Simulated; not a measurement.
# MgF2(110) slab (54 atoms): cost and accuracy of settings, part 3 of 4

One fixed geometry of MgF2(110) slab (54 atoms) is solved on a ladder of settings. A setting counts as converged where the r.m.s. difference of forces stays under 1 % of the r.m.s. force.

Kohn-Sham DFT, PBE, PAW (set soft_2), plane waves.

So far. Step 8 (Γ point alone): Forces differ from the reference by 6.1 meV/Å r.m.s., 1.2 % of their size, over a tolerance of 1 %; the energy by +5.9 meV/atom and the gap by -0.015 eV. The setting is coarser than the default on purpose. Step 9 (Functional PBE0): Forces differ from the reference by 72 meV/Å r.m.s., 15 % of their size; the gap by +2.8 eV. It took 1.9 min and 16 cycles; the reference's time can't be set against it, since the two runs asked for unlike analyses.

## Step 10: Cutoff 600 eV

A higher cutoff tests whether the basis of the reference is converged. It goes from 420 to 600 eV.

This step: Kohn-Sham DFT, PBE, PAW (set soft_2), plane waves.

File input.yaml:

```yaml
crystal:
  lattice:
    - [9.156, 0.0, 0.0]
    - [0.0, 6.53508, 0.0]
    - [0.0, 0.0, 19.1099]
  atoms:
    [... the 54 atom lines of step 2 ...]
kpoints:
  mp_grid: { grid: [1, 2, 1] }
hamiltonian:
  xc: pbe
scf:
  occupations: { method: fixed }
output:
  forces: true
  populations: true
  dos:
    method: { smearing: { sigma: 0.15 } }
    de: 0.1
    projected: { site_lists: { F: [F], Mg: [Mg] } }
  eigenvalues: true
basis:
  ecutwfc: "600 eV"
```

The run is started by

```console
$ dft run input.yaml --threads 8 --pin off --max-ram 15872MiB --backend cpu --events-out ev --progress --plain --runs-dir out
```

Numbers of over 12 decimals in the logs are rounded to 6 here.

The log of the run:

```text
[...]
Crystal: 54 atoms, lattice volume = 1143.445 Å³
Basis set: ecut = 600 eV, 38155 PW (Γ), exchange–correlation on 150×108×320 points (8 copies of the dense FFT grid, shifted against one another)
Bands: 270, of which v1, the nominal top of the filled ones, is band 216 counted from 1 (215 counted from 0)
Symmetry: 1 space group operations
[...]
k-points: 2
[...]
SCF iter   1: F=—  HF=-63813.536231 eV  |F-HF|=—  |Δ(HF+E_count)|=         —  Δρ=2.16e-3  dr2=9.79e-2  ethr=1.77e-3  ⟨swp⟩=5.5  Hψ=1813  notcnv=0  defer=104
[...]
SCF iter   7: F=—  HF=-63813.538646 eV  |F-HF|=—  |Δ(HF+E_count)|=   7.41e-7  Δρ=5.73e-6  dr2=2.29e-7  ethr=8.96e-10  ⟨swp⟩=2.0  Hψ=681  notcnv=0  defer=104
SCF iter   8: F=-63813.538647 eV  HF=-63813.538647 eV  |F-HF|=3.52e-8  |Δ(HF+E_count)|=   3.21e-7  Δρ=2.96e-6  dr2=5.62e-8  ethr=2.31e-11  ⟨swp⟩=21.5  Hψ=3816  notcnv=0
SCF 1 converged in 8 iterations: F = -63813.538647 eV  dr2 = 5.62e-8
[...]
SCF converged after 8 iterations
Free energy (F): -63813.538647 eV
[...]
Internal energy: -63813.538647 eV  (E = F + TS)
E sigma→0 (E₀):  -63813.538647 eV
Fermi energy:    -1.739194 eV
[...]
Σ components = -63813.538647   (vs F -63813.538647, Δ=0.00e0)
--- Forces (eV/Å), atoms counted from 1 ---
  atom   1  Mg     0.31935363     0.00798125     0.47203209
  atom   2  Mg    -0.18283427    -0.04509943    -1.54769972
  atom   3  F      0.05764080    -0.02083327     0.83194471
  atom   4  F      0.11378027    -0.01930280     0.82339269
[...]
atom  54  F     -0.33761344    -0.61300543     0.32680776
  max |Σ_I F_I| component: 7.67e-5 eV/Å
--- Band table (eV) ---
[...]
--- Löwdin populations: 54 sites ---
  site symbol       q [e]
     0     Mg      8.3165
     1     Mg      8.3412
     2      F      7.7906
[...]
53      F      7.7769
  spilling = 0.004375 (of n_electrons = 432.000000)
```

Run time: 5.8 s. Hardware: 8 threads of AMD EPYC 9R45, shared host; peak memory 4.4 GiB; 42 s of CPU time.

Forces differ from the reference by 0.30 meV/Å r.m.s., 0.061 % of their size, well within a tolerance of 1 %; the energy by -3.4 meV/atom.

## Step 11: Other settings

Changed here: crystal.symmetry.detect = false, scf.convergence.dr2_threshold = 1e-11, scf.mixing.algorithm = "broyden" and scf.mixing.beta = 0.1.

File input.yaml:

```yaml
crystal:
  lattice:
    - [9.156, 0.0, 0.0]
    - [0.0, 6.53508, 0.0]
    - [0.0, 0.0, 19.1099]
  atoms:
    [... the 54 atom lines of step 2 ...]
  symmetry: { detect: false }
kpoints:
  mp_grid: { grid: [1, 2, 1] }
hamiltonian:
  xc: pbe
scf:
  occupations: { method: fixed }
  convergence: { dr2_threshold: 1.0e-11 }
  mixing: { algorithm: broyden, beta: 0.1 }
output:
  forces: true
  populations: true
  dos:
    method: { smearing: { sigma: 0.1 } }
    de: 0.1
    projected: { site_lists: { F: [F], Mg: [Mg] } }
  eigenvalues: true
```

The log of the run:

```text
[...]
Crystal: 54 atoms, lattice volume = 1143.445 Å³
Basis set: ecut = 420 eV, 22341 PW (Γ), exchange–correlation on 128×90×256 points (8 copies of the dense FFT grid, shifted against one another)
Bands: 270, of which v1, the nominal top of the filled ones, is band 216 counted from 1 (215 counted from 0)
Symmetry: 1 space group operations
k-points: 2
[...]
SCF iter   1: F=—  HF=-63813.353510 eV  |F-HF|=—  |Δ(HF+E_count)|=         —  Δρ=2.08e-3  dr2=9.71e-2  ethr=1.77e-3  ⟨swp⟩=5.0  Hψ=1801  notcnv=0  defer=104
[...]
SCF iter  18: F=—  HF=-63813.357374 eV  |F-HF|=—  |Δ(HF+E_count)|=  1.02e-10  Δρ=4.97e-8  dr2=1.23e-11  ethr=1.00e-12  ⟨swp⟩=1.0  Hψ=448  notcnv=0  defer=104  κ⁻¹=5.2e-7(r=8)
SCF iter  19: F=-63813.357374 eV  HF=-63813.357374 eV  |F-HF|=9.46e-11  |Δ(HF+E_count)|=  8.00e-11  Δρ=4.14e-8  dr2=7.49e-12  ethr=1.00e-12  ⟨swp⟩=21.5  Hψ=4062  notcnv=0
SCF 1 converged in 19 iterations: F = -63813.357374 eV  dr2 = 7.49e-12
[...]
SCF converged after 19 iterations
[...]
Free energy (F): -63813.357374 eV
[...]
Internal energy: -63813.357374 eV  (E = F + TS)
E sigma→0 (E₀):  -63813.357374 eV
Fermi energy:    -1.739501 eV
[...]
Σ components = -63813.357374   (vs F -63813.357374, Δ=0.00e0)
--- Forces (eV/Å), atoms counted from 1 ---
  atom   1  Mg     0.31954055     0.00806952     0.47159010
  atom   2  Mg    -0.18315213    -0.04510897    -1.54786480
  atom   3  F      0.05788054    -0.02075977     0.83165624
  atom   4  F      0.11409701    -0.01947319     0.82416399
[...]
atom  54  F     -0.33800846    -0.61322251     0.32674075
  max |Σ_I F_I| component: 4.89e-4 eV/Å
--- Band table (eV) ---
[...]
--- Löwdin populations: 54 sites ---
  site symbol       q [e]
     0     Mg      8.3163
     1     Mg      8.3410
     2      F      7.7912
[...]
53      F      7.7776
  spilling = 0.004332 (of n_electrons = 432.000000)
```

Run time: 5.2 s. Hardware: 8 threads; peak memory 2.8 GiB; 38 s of CPU time.

Forces differ from the reference by 0.007 meV/Å r.m.s., 0.0014 % of their size, well within a tolerance of 1 %.

## Step 12: The ladder side by side

Each row is set against the plane-wave reference (Kohn-Sham DFT, PBE, PAW (set soft_2), plane waves; r.m.s. force component 0.498 eV/Å). Energies are set beside the reference only for runs with its functional, potentials and electron count. Times are for 8 threads of AMD EPYC 9R45, shared host. The reference's time includes grids, which some other runs skip.

```
                                                                                                                               run  Δ force, r.m.s. (meV/Å)  share of r.m.s. force (%)  Δ energy (meV/atom)  Δ gap (eV)  cycles     time  host memory (GiB)
                                                                                                                         reference                        -                          -                    -           -       9    4.7 s                2.8
                                                                                                             JTH PAW set (1500 eV)                     4.88                      0.978                    -     -0.0209      10     25 s                 14
                                                                                                                 dispersion D3(BJ)                     22.9                       4.60                    -           0       9    4.3 s                2.8
                                                                                                                   functional BLYP                     15.8                       3.17                    -     -0.0053       8    3.8 s                2.7
                                                                                                                      k-mesh 2×3×1                    0.825                      0.166               -0.974      0.0022       9     11 s                4.5
                                                                                    isolated slab (cell lengthened by the program)                     5.87                       1.18                0.059     -0.0462       9     11 s                5.5
                                                                                                                     Γ point alone                     6.13                       1.23                 5.95     -0.0153       9    2.1 s                1.2
                                                                                                                   functional PBE0                     72.4                       14.5                    -        2.81      16  1.9 min                 11
                                                                                                                     cutoff 600 eV                    0.305                     0.0612                -3.36     -3.0e-4       8    5.8 s                4.4
crystal.symmetry.detect = false, scf.convergence.dr2_threshold = 1e-11, scf.mixing.algorithm = "broyden" and scf.mixing.beta = 0.1                    0.007                     0.0014                    -           0      19    5.2 s                2.8
```

## Step 13: What the reference run shows

With the settings judged, the reference run is read for its physics.

Neighbours are counted within 2.43 Å (F-Mg).

Length of the force by element and coordination:

```
element  coordination  atoms  mean length of the force (eV/Å)  spread  least   most
      F           all     36                            0.661   0.317  0.078   1.36
      F             2      6                            0.647   0.112  0.512  0.834
      F             3     30                            0.664   0.344  0.078   1.36
     Mg           all     18                            0.928   0.545  0.293   1.86
     Mg             5      6                            0.717   0.167  0.425  0.891
     Mg             6     12                             1.03   0.631  0.293   1.86
```

Löwdin charges by element and coordination (they lack the spilled electrons, 0.035 e an atom on average):

```
element  coordination  atoms  mean charge (e)  spread   least    most
      F           all     36           -0.781  0.0054  -0.793  -0.774
      F             2      6           -0.792  7.0e-4  -0.793  -0.791
      F             3     30           -0.779  0.0028  -0.783  -0.774
     Mg           all     18             1.67  0.0129    1.65    1.69
     Mg             5      6             1.68  7.0e-4    1.68    1.69
     Mg             6     12             1.66  0.0019    1.65    1.66
```

States in the cell by windows of 1 eV, zero at the Fermi level; the larger projections on atomic orbitals stand beside the total:

```
from (eV)  to (eV)  total   F p
      -10       -6    0.0   0.0
       -6       -5   14.1  12.9
       -5       -4   44.4  42.3
       -4       -3   62.9  61.9
       -3       -2   56.5  55.9
       -2       -1    8.6   8.3
       -1        0   28.3  27.8
        0        1    1.3   1.3
        1        4    0.0   0.0
        4        5    1.0   0.0
```

The curve was stored every 0.10 eV, coarse against its broadening of 0.08 eV, so these counts are rough.

With fixed occupations the program's Fermi level is the highest filled level; weight inside the gap is the broadening of levels at its edges.

Between -26 and -10 eV lie 72 more states.

The stored curve holds about 288 of the 432 electrons; the rest, give or take the few that broadening carries across the Fermi level, lie in deeper levels below its range.

The levels nearest the highest filled one (over half full), pooled over k-points and spins:

```
level less the highest filled one (eV)  occupation
                                -0.225           2
                                -0.214           2
                                -0.152           2
                                -0.133           2
                               -0.0224           2
                                     0           2
                                  4.83           0
                                  5.07           0
                                  5.39           0
                                  5.50           0
                                  6.54           0
                                  6.73           0
```

Planar average of the electrostatic potential energy along the normal, with the Fermi level as zero, after a running mean with a triangular window 4 Å wide at its base:

```
height (Å)  potential energy (eV)
       0.0                   8.02
       0.6                   8.03
       1.0                   8.04
       1.6                   8.05
       2.2                   8.04
       2.7                   7.99
       3.3                   7.63
       3.7                   7.04
       4.3                   5.34
       4.9                   2.39
       5.4                   0.16
       6.0                  -2.31
       6.6                  -2.84
       7.0                  -1.84
       7.6                  -0.72
       8.1                  -0.61
       8.7                  -1.44
       9.3                  -2.95
       9.7                  -3.20
      10.3                  -1.90
      10.9                  -0.78
      11.3                  -0.68
      11.9                  -1.51
      12.4                  -2.62
      13.0                  -2.81
      13.6                  -0.70
      14.0                   1.45
      14.6                   4.51
      15.2                   6.62
      15.7                   7.36
      16.3                   7.85
      16.7                   7.97
      17.3                   7.99
      17.9                   8.01
      18.4                   8.01
      19.0                   8.02
```

Electrostatic potential energy in the ca plane at fractional y = 0.493, with atoms of Mg and F within 0.2 Å of it. With pseudopotentials it is smooth inside the atoms' cores, unlike the true potential.

Ten even steps from '0' (-62 eV) to '9' (8 eV), each cell a mean:
```
99999999733699863358720168633689963369999999
99999999977887787789865688977887887799999999
99999999999852378999888889998742479999999999
99999999999720058999999999998610168999999999
99999999999730168999988899998620268999999999
99999999998875678899877789988865688999999999
99999999855788875478742478755788875589999999
99999999632599962248610068522589952369999999
99999999733698863358720168633688863379999999
99999999977887787789865688877877887799999999
99999999999841478999888889998742479999999999
99999999998710058999999999998600168999999999
99999999999730268999988899998620379999999999
99999999999876788999877789998866789999999999
99999999965788885478742478744788875589999999
99999999732499963248610068522599952369999999
99999999743589873358720268633688963369999999
99999999977887787788865688877877887799999999
99999999999852478999888889998742489999999999
99999999999720058999998999998600168999999999
99999999999730168999988899998620279999999999
99999999999875688899887789988865789999999999
99999999855788875578752478744788885589999999
99999999632599962248610058522599952369999999
```
Columns run along c (16.0 Å, from fractional 0.08 to 0.92 of the cell; values clipped at the 3rd and 97th percentile), rows up along a (9.2 Å). Atoms in or near the plane, at fractional coordinates: Mg at (0.33, 0.17), F at (0.26, 0.00), F at (0.40, 0.00), Mg at (0.50, 0.00), Mg at (0.67, 0.17), F at (0.60, 0.00), F at (0.74, 0.00), Mg at (0.33, 0.50), F at (0.26, 0.33), F at (0.40, 0.33), Mg at (0.50, 0.33), Mg at (0.67, 0.50), F at (0.60, 0.33), F at (0.74, 0.33) and more.

(Continued in part 4 of 4.)

[Logs are printed without paths, hosts, clocks, repeated set-up lines and the standing remarks that a program may print on its own settings, such as how far it seeks lower states.]

[Hosts, paths, dates, database ids (printed as entryN), source tags and the programs' standing remarks are cut or masked in the printed files.]
